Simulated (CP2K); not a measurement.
# NEXAFS of pyridine monohydrate from linear-response TDDFT

Where do the core excitations of pyridine monohydrate lie (N K edge), and which settings decide that?

Calculated with CP2K 2026.2; linear-response TDDFT with core-valence separation, all-electron GAPW.

### Step 1. The structure

Bond lengths: C1–C2 1.391 Å, C2–C3 1.386 Å, C3–N4 1.354 Å, N4–C5 1.354 Å, C1–C6 1.391 Å, C5–C6 1.386 Å, C1–H8 1.086 Å, C2–H9 1.084 Å, C3–H10 1.087 Å, C5–H11 1.087 Å, C6–H12 1.084 Å, O7–H13 0.969 Å, O7–H14 0.982 Å. Angles: C1–C2–C3 118.3°, C1–C2–H9 121.1°, C3–C2–H9 120.7°, C2–C1–C6 119.4°, C2–C1–H8 120.3°, C6–C1–H8 120.3°, C2–C3–N4 123.9°, C2–C3–H10 120.8°, N4–C3–H10 115.3°, C3–N4–C5 116.3°, N4–C5–C6 123.9°, N4–C5–H11 115.3°, C6–C5–H11 120.8°, C1–C6–C5 118.3°.

### Step 2. Relaxing the start structure

The start structure is a rough guess, built from the bonding pattern.

run.inp reads:

```
&GLOBAL
  PROJECT mol
  RUN_TYPE GEO_OPT
  PRINT_LEVEL LOW
  PREFERRED_DIAG_LIBRARY SCALAPACK
&END GLOBAL
&MOTION
  &GEO_OPT
    OPTIMIZER BFGS
    MAX_ITER 160
    MAX_FORCE 1.0E-3
    RMS_FORCE 6.0E-4
    MAX_DR 2.0E-2
    RMS_DR 1.0E-2
  &END GEO_OPT
&END MOTION
&FORCE_EVAL
  &DFT
    BASIS_SET_FILE_NAME BASIS_MOLOPT_UZH
    POTENTIAL_FILE_NAME POTENTIAL_UZH
    CHARGE 0
    &MGRID
      CUTOFF 320
      REL_CUTOFF 40
    &END MGRID
    &SCF
      EPS_SCF 1.0E-6
      MAX_SCF 60
    &END SCF
    &XC
      &XC_FUNCTIONAL PBE
      &END XC_FUNCTIONAL
    &END XC
  &END DFT
  &SUBSYS
    &CELL
      ABC 13 13 13
      PERIODIC XYZ
    &END CELL
    &TOPOLOGY
      &CENTER_COORDINATES
      &END CENTER_COORDINATES
    &END TOPOLOGY
    &COORD
      C    -0.457200    0.973800   -1.754900
      C     0.517600    1.482200   -0.903200
      C     0.791900    0.791400    0.266200
      N     0.165900   -0.352000    0.632400
      C    -0.775800   -0.821000   -0.220000
      C    -1.118400   -0.200300   -1.410500
      O     0.967000   -1.806900    2.874000
      H    -0.698300    1.487600   -2.681300
      H     1.052200    2.393900   -1.145500
      H     1.547900    1.150000    0.960000
      H    -1.264100   -1.742000    0.087900
      H    -1.881100   -0.622800   -2.055200
      H     0.301000   -1.309700    3.372300
      H     0.851400   -1.424200    1.977600
    &END COORD
    &KIND C
      BASIS_SET TZV2P-MOLOPT-PBE-GTH-q4
      POTENTIAL GTH-PBE-q4
    &END KIND
    &KIND N
      BASIS_SET TZV2P-MOLOPT-PBE-GTH-q5
      POTENTIAL GTH-PBE-q5
    &END KIND
    &KIND O
      BASIS_SET TZV2P-MOLOPT-PBE-GTH-q6
      POTENTIAL GTH-PBE-q6
    &END KIND
    &KIND H
      BASIS_SET TZV2P-MOLOPT-PBE-GTH-q1
      POTENTIAL GTH-PBE-q1
    &END KIND
  &END SUBSYS
&END FORCE_EVAL
```

Run with:

```console
$ OMP_NUM_THREADS=2 cp2k.psmp -i run.inp -o run.out
```

Numbers of over 12 decimals in the logs are rounded to 6 here.

The log of the run:

```text
 [... set-up and first SCF ...]
    16 DIIS/Diag.  0.17E-06    1.8     0.00000019       -58.5698943048 -7.42E-12
  *** SCF run converged in    16 steps ***
  Electronic density on regular grids:        -38.0000000065       -0.0000000065
  Core density on regular grids:               37.9999999976       -0.0000000024
  Total charge density on r-space grids:       -0.0000000089
  Total charge density g-space grids:          -0.0000000089
  Overlap energy of the core charge distribution:               2.99223e-06
[...]
Total charge density on r-space grids:        0.0000000562
  Total charge density g-space grids:           0.0000000562
  Overlap energy of the core charge distribution:               2.61397e-06
  Self energy of the core charge distribution:               -142.891884
  Core Hamiltonian energy:                                     43.452147
  Hartree energy:                                              58.072354
  Exchange-correlation energy:                                -17.205747
  Total energy:                                               -58.573128
 ENERGY| Total FORCE_EVAL ( QS ) energy [hartree]            -58.573128
```

Run time: 8.2 min. Hardware: 2 threads of Arm Neoverse V1, shared host; peak memory 1.2 GiB.

The optimisation converged. Bond lengths (Å): C1–C2 1.396, C1–C6 1.396, C2–C3 1.397, C3–N4 1.346, N4–C5 1.345, C5–C6 1.397, C–H 1.089 to 1.092, O–H 0.971 to 0.995.

### Step 3. N K edge, PBEh(45%), aug-cc-pVDZ

These atoms are excited: N4 (bonded to 2 C, takes 1 H bond).

run.inp reads:

```
&GLOBAL
  PROJECT mol
  RUN_TYPE ENERGY
  PRINT_LEVEL LOW
  PREFERRED_DIAG_LIBRARY SCALAPACK
&END GLOBAL
&FORCE_EVAL
  &DFT
    BASIS_SET_FILE_NAME EMSL_BASIS_SETS
    POTENTIAL_FILE_NAME POTENTIAL
    AUTO_BASIS RI_XAS MEDIUM
    CHARGE 0
    &MGRID
      CUTOFF 300
      REL_CUTOFF 50
      NGRIDS 5
    &END MGRID
    &QS
      METHOD GAPW
    &END QS
    &POISSON
      PERIODIC NONE
      PSOLVER WAVELET
    &END POISSON
    &SCF
      SCF_GUESS ATOMIC
      EPS_SCF 1.0E-07
      MAX_SCF 60
    &END SCF
    &XC
      &XC_FUNCTIONAL
        &HYB_GGA_XC_PBEH
          _BETA 0.45
        &END HYB_GGA_XC_PBEH
      &END XC_FUNCTIONAL
      &HF
        FRACTION 0.45
        &MEMORY
          MAX_MEMORY 4800
        &END MEMORY
      &END HF
    &END XC
    &XAS_TDP
      &DONOR_STATES
        DEFINE_EXCITED BY_INDEX
        ATOM_LIST 4
        STATE_TYPES 1s
        N_SEARCH 7
        LOCALIZE
      &END DONOR_STATES
      TAMM_DANCOFF T
      N_EXCITED 24
      GRID N 150 200
      &KERNEL
        RI_REGION 3
        &XC_FUNCTIONAL
          &HYB_GGA_XC_PBEH
            _BETA 0.45
          &END HYB_GGA_XC_PBEH
        &END XC_FUNCTIONAL
        &EXACT_EXCHANGE
          FRACTION 0.45
        &END EXACT_EXCHANGE
      &END KERNEL
    &END XAS_TDP
    &LOCALIZE
    &END LOCALIZE
  &END DFT
  &SUBSYS
    &CELL
      ABC 15 15 15
      PERIODIC NONE
    &END CELL
    &TOPOLOGY
      &CENTER_COORDINATES
      &END CENTER_COORDINATES
    &END TOPOLOGY
    &COORD
      C    -0.477702    0.990334   -1.786575
      C     0.513353    1.490189   -0.939268
      C     0.810198    0.787603    0.230655
      N     0.186949   -0.351227    0.584864
      C    -0.761779   -0.826279   -0.241734
      C    -1.127044   -0.193740   -1.432314
      O     0.992046   -1.805005    2.869212
      H    -0.737995    1.512133   -2.707581
      H     1.048824    2.408518   -1.177364
      H     1.582786    1.141210    0.916369
      H    -1.239525   -1.757822    0.068757
      H    -1.904230   -0.623847   -2.063087
      H     0.429124   -1.492385    3.595541
      H     0.684997   -1.279681    2.082526
    &END COORD
    &KIND C
      BASIS_SET aug-cc-pVDZ
      POTENTIAL ALL
    &END KIND
    &KIND N
      BASIS_SET aug-cc-pVDZ
      POTENTIAL ALL
    &END KIND
    &KIND O
      BASIS_SET aug-cc-pVDZ
      POTENTIAL ALL
    &END KIND
    &KIND H
      BASIS_SET aug-cc-pVDZ
      POTENTIAL ALL
    &END KIND
  &END SUBSYS
&END FORCE_EVAL
```

The log of the run:

```text
[banner, memory and clock lines left out]
 [... set-up lines ...]
 [... banner ...]
 TOTAL NUMBERS AND MAXIMUM NUMBERS
  Total number of            - Atomic kinds:                                   4
                             - Atoms:                                         14
                             - Shell sets:                                    91
                             - Shells:                                        98
                             - Primitive Cartesian functions:                168
                             - Cartesian basis functions:                    238
                             - Spherical basis functions:                    224
  Maximum angular momentum of the orbital basis functions:                     2
 SCF PARAMETERS         Density guess:                                    ATOMIC
                        max_scf:                                              60
                        max_scf_history:                                       0
                        max_diis:                                              4
                        eps_scf:                                        1.00E-07
                        eps_scf_history:                                0.00E+00
                        eps_diis:                                       1.00E-01
                        eps_eigval:                                     1.00E-05
                        level_shift [a.u.]:                             0.000000
                        Mixing method:                           DIRECT_P_MIXING
                        No outer SCF
 Extrapolation method: initial_guess
 Number of electrons:                                                         52
 Number of occupied orbitals:                                                 26
 Number of molecular orbitals:                                                26
 Number of orbital functions:                                                224
 Number of independent orbital functions:                                    224
 SCF WAVEFUNCTION OPTIMIZATION
  Step     Update method      Time    Convergence         Total energy    Change
     1 P_Mix/Diag. 0.40E+00   28.7     2.25345813      -326.2370681024 -3.26E+02
     2 P_Mix/Diag. 0.40E+00    6.2     1.19873130      -325.2570277863  9.80E-01
     3 P_Mix/Diag. 0.40E+00    6.4     0.68256752      -324.8234263053  4.34E-01
     4 P_Mix/Diag. 0.40E+00    6.1     0.39705379      -324.6229040366  2.01E-01
     5 P_Mix/Diag. 0.40E+00    6.1     0.23268602      -324.5247647266  9.81E-02
     6 P_Mix/Diag. 0.40E+00    5.9     0.13660347      -324.4741121267  5.07E-02
     7 P_Mix/Diag. 0.40E+00    5.9     0.08012690      -324.4467844505  2.73E-02
     8 DIIS/Diag.  0.16E-02    5.9     0.06314514      -324.4315333782  1.53E-02
     9 DIIS/Diag.  0.16E-03    6.1     0.00017701      -324.4103947878  2.11E-02
    10 DIIS/Diag.  0.14E-03    6.1     0.00065962      -324.4103948273 -3.95E-08
    11 DIIS/Diag.  0.88E-04    6.0     0.00024849      -324.4103948950 -6.77E-08
    12 DIIS/Diag.  0.75E-05    6.0     0.00000943      -324.4103949143 -1.92E-08
    13 DIIS/Diag.  0.43E-05    6.1     0.00000913      -324.4103949145 -2.13E-10
    14 DIIS/Diag.  0.42E-05    6.0     0.00000242      -324.4103949145 -3.58E-11
    15 DIIS/Diag.  0.16E-05    6.1     0.00000178      -324.4103949145 -7.56E-12
    16 DIIS/Diag.  0.43E-06    5.9     0.00000029      -324.4103949145 -2.90E-12
    17 DIIS/Diag.  0.43E-06    5.9     0.00000015      -324.4103949145 -4.55E-13
    18 DIIS/Diag.  0.50E-07    6.0     0.00000008      -324.4103949145  0.00E+00
  *** SCF run converged in    18 steps ***
  Electronic density on regular grids:        -38.9373053966       13.0626946034
  Core density on regular grids:               52.0000000000       -0.0000000000
  Hard and soft densities (Lebedev):         -273.1514917815     -260.0887965285
  Total Rho_soft + Rho1_hard - Rho1_soft      -52.0000006497
  Total charge density (r-space):              -0.0000006497
  Total Rho_soft + Rho0_soft (g-space):        -0.0000007361
  Overlap energy of the core charge distribution:               9.86064e-06
  Self energy of the core charge distribution:               -276.146748
  Core Hamiltonian energy:                                    -47.238055
  Hartree energy:                                             101.006137
  Exchange-correlation energy:                                -10.508466
  Hartree-Fock Exchange energy:                               -19.430104
  GAPW| Exc from hard and soft atomic rho1:                   -14.896161
  GAPW| local Eh = 1 center integrals:                        -57.197008
  Total energy:                                              -324.410395
  !===========================================================================!
  !                              XAS TDP                                      !
  !    Starting TDDFPT driven X-rays absorption spectroscopy calculations     !
  !===========================================================================!
  # Create and initialize the XAS_TDP environment
 LOCALIZE| The spread relative to a set of orbitals is computed
 LOCALIZE| Orbitals to be localized: Those with index between          1 and        7
 LOCALIZE| Spread defined by the Berry phase operator
 LOCALIZE| Optimal unitary transformation generated by Jacobi algorithm
  XAS_TDP| Reference calculation: Restricted Closed-Shell Kohn-Sham
  XAS_TDP| Tamm-Dancoff Approximation (TDA): On
  XAS_TDP| Transition Dipole Representation: VELOCITY
  XAS_TDP| EPS_PGF_XAS: 1.0E-05 (= EPS_PGF_ORB)
  XAS_TDP| EPS_FILTER: 1.0E-10
  XAS_TDP| Radial Grid(s) Info: Kind,  na,  nr
                                   N, 150, 200
  XAS_TDP| RI Region's Radius:  3.00 Ang
  XAS_TDP| XC Kernel Functional(s) used for the kernel:
 [... set-up lines ...]
  XAS_TDP| Exact Exchange Kernel: Yes
  EXACT_EXCHANGE| Scale: 0.450
  EXACT_EXCHANGE| Potential : Coulomb
  EXACT_EXCHANGE| EPS_SCREENING: 1.0E-08
  XAS_TDP| Overlap matrix occupation:  1.00
  # Localizing core orbitals for better identification
    Spread Functional     sum_in -w_i ln(|z_in|^2)    sum_in w_i(1-|z_in|^2)
                          sum_in w_i(1-|z_in|^2)/n
    Initial Spread (Berry) :                12.8968319328       12.3706919739
                                             1.7672417106
    Localization by iterative Jacobi rotation
    Localization  for spin   1 converged in      3 iterations
    Spread Functional     sum_in -w_i ln(|z_in|^2)    sum_in w_i(1-|z_in|^2)
                          sum_in w_i(1-|z_in|^2)/n
    Total Spread (Berry) :                   0.6166247300        0.6161635273
                                             0.0880233610
  # Diagonalize localized MOs wrt the KS matrix in the subspace of each excited
    atom for better donor state identification.
  # Assign the relevant subset of the    7  lowest energy MOs to excited atoms
                    Associated    Associated        Distance to   MO spread (Ang^2)
  Spin  MO index    atom index     atom kind    MO center (Ang)   -w_i ln(|z_ij|^2)
     1         2             4             N          1.670E-04           1.985E-02
  # Integrating the xc kernel on the atomic grids ...
      Excited atom, natoms in RI_REGION:
                 4                   10
  # Computing the RI 3-center Coulomb integrals ...
  # Computing the RI 3-center Exchange integrals for batch    1(/   1) of 1 atoms of kind: N
  # Start of calculations for donor state of type 1s for atom   4 of kind N
    The following localized MO(s) have been associated with the donor state(s)
    based on the overlap with the components of a minimal STO basis:
                                             Spin   MO index     overlap(sum)
                                                1          2          0.99219
    The next best overlap for spin 1 is 0.00000 for MO with index    1
    Mulliken population analysis retricted to the associated MO(s) yields:
                                                  Spin  MO index     charge
                                                     1         2      0.992
    Calculations done:
    First singlet XAS excitation energy (eV):                394.978590
  !===========================================================================!
  !     End of TDDFPT driven X-rays absorption spectroscopy calculations      !
  !===========================================================================!
 ENERGY| Total FORCE_EVAL ( QS ) energy [hartree]           -324.410395
```

The job ended after 2.4 min (2 threads; peak memory 2.9 GiB).

224 basis functions. The leading line of an atom is its first one with 35 % of the strongest within 2.5 eV of its lowest line over the strength cut. The first lines with a strength over 0.0015, states within 0.01 eV together:

| atom | energy (eV) | states | strength, one atom |
| --- | --- | --- | --- |
| N4 (bonded to 2 C, takes 1 H bond) | 394.98 | 1 | 0.0502 |
|  | 400.21 | 1 | 0.0019 |
|  | 401.79 | 1 | 0.0057 |
|  | 402.19 | 1 | 0.0021 |
|  | 402.30 | 1 | 0.0046 |
|  | 402.60 | 1 | 0.0056 |
|  | 402.85 | 1 | 0.0017 |

On this uncorrected scale the thresholds (GW2X ionisation energy less its shift, from the run below) lie at N4 401.2 eV; lines above them are discretised continuum.

Broadened with Gaussians of full width 0.5 eV, alike atoms added (oscillator strength per eV; rows of zeros left out):

| E (eV) | sum |
| --- | --- |
| 394.50 | 0.008 |
| 394.75 | 0.053 |
| 395.00 | 0.093 |
| 395.25 | 0.042 |
| 395.50 | 0.005 |
| 400.00 | 0.002 |
| 400.25 | 0.004 |
| 400.50 | 0.002 |
| 400.75 | 0.003 |
| 401.00 | 0.003 |
| 401.25 | 0.002 |
| 401.50 | 0.005 |
| 401.75 | 0.013 |
| 402.00 | 0.014 |
| 402.25 | 0.017 |
| 402.50 | 0.019 |
| 402.75 | 0.014 |
| 403.00 | 0.006 |
| 403.25 | 0.002 |
| 403.50 | 0.002 |

### Step 4. GW2X correction, N K edge

Changed: GW2X switched on. The orbitals of the earlier run with this functional and basis are copied in, so most of the SCF is skipped.

Changes to run.inp since step 3:

```diff
@@ -25,3 +25,3 @@
     &SCF
-      SCF_GUESS ATOMIC
+      SCF_GUESS RESTART
       EPS_SCF 1.0E-07
@@ -64,2 +64,4 @@
       &END KERNEL
+      &GW2X
+      &END GW2X
     &END XAS_TDP
```

The log of the run:

```text
 [... SCF ...]
 Total energy:                                              -324.410395
 [...]
  # Start of calculations for donor state of type 1s for atom   4 of kind N
    The following localized MO(s) have been associated with the donor state(s)
    based on the overlap with the components of a minimal STO basis:
                                             Spin   MO index     overlap(sum)
                                                1          2          0.99219
    The next best overlap for spin 1 is 0.00000 for MO with index    1
    Mulliken population analysis retricted to the associated MO(s) yields:
                                                  Spin  MO index     charge
                                                     1         2      0.992
    - GW2X correction for donor MO with spin  1 and MO index    2:
                             iteration                convergence (eV)
                                     1                       13.983537
                                     2                        4.053750
                                     3                        0.112651
                                     4                        0.000071
      Final GW2X shift for this donor MO (eV):   4.635738
    Calculations done:
    First singlet XAS excitation energy (eV):                399.614326
    Ionization potentials for XPS (GW2X):                    405.809360
  !===========================================================================!
  !     End of TDDFPT driven X-rays absorption spectroscopy calculations      !
  !===========================================================================!
 ENERGY| Total FORCE_EVAL ( QS ) energy [hartree]           -322.753672
```

The job ended after 42 s (2 threads; peak memory 3 GiB).

The closing ENERGY line (-322.754 Ha) differs from the SCF total energy (-324.410 Ha); it is printed after the GW2X step and isn't used here.

Against PBEh(45%) in aug-cc-pVDZ, the leading line moves by +4.63 eV, to 399.61 eV.

| atom | GW2X shift (eV) | core ionisation energy (eV) | leading line (eV) | term value (eV) |
| --- | --- | --- | --- | --- |
| N4 | 4.64 | 405.81 | 399.61 | 6.20 |

(Part 1 of 2 ends here.)

[Banner, clock and machine lines of the logs are left out without a mark of their own.]

[Logs are printed without paths, hosts, clocks, repeated set-up lines and the standing remarks that a program may print on its own settings, such as how far it seeks lower states.]

[Hosts, paths, dates, database ids (printed as entryN), source tags and the programs' standing remarks are cut or masked in the printed files.]
